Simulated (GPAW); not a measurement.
Computed results, one entry a study.

**Ballistic transport through H2 in line between two Sn chains, cheap and dear**

The cell holds 12 atoms: 10 Sn and 2 H. Its edges and angles: a = 9.000 Å, b = 9.000 Å, c = 28.827 Å, α = 90.0°, β = 90.0°, γ = 90.0°. Regions: left lead, 5 atoms (5 Sn); channel, 2 atoms (2 H); right lead, 5 atoms (5 Sn). Vacuum lies along a and b. The structure is stacked along c, and the current runs across the ab planes.

```yaml
method: GPAW LCAO, PAW setups; Landauer transmission from Green's functions with principal layers (ASE), zero bias (and 1 further level or step)
program: GPAW 26.7.0
settings_of_one_run: DZP basis, PBE, grid spacing 0.2 Å, smearing width 0.1 eV, energies (-2, 2, 0.05) eV, broadening 0.0001 eV, 1×1×3 SCF mesh, 14 k-points along the leads, period 8.25 Å, temperature 77 K, bias (0.1, 0.2, 0.5, 1, 1.5, 2) V
cost: 6 runs, 2.2 min in all on 1 thread of AMD EPYC 9R45, shared host (the runs of this entry)
notes: The geometry was built from estimated bond lengths and not relaxed, so the numbers describe this model structure. Spin-orbit coupling is left out, which matters for the heavy atoms here. The currents use the zero-bias T(E) throughout, which holds only while the bias is small against the distance to the nearest feature.
conductance: 2.02 G₀
transmission_at_the_fermi_level_mean_of_the_spins: 2.02
thermopower: about 0 (under 1.5 μV/K)
```

In the dzp basis the junction conducts 2.02 G₀ at 77 K, with T = 2.02 a spin at the Fermi level; the sz basis reaches that conductance within 10 %. At the Fermi level the three most open eigenchannels pass 1.00, 0.51 and 0.51.

[Logs are printed without paths, hosts, clocks, repeated set-up lines and the standing remarks that a program may print on its own settings, such as how far it seeks lower states.]

[Hosts, paths, dates, database ids (printed as entryN), source tags and the programs' standing remarks are cut or masked in the printed files.]
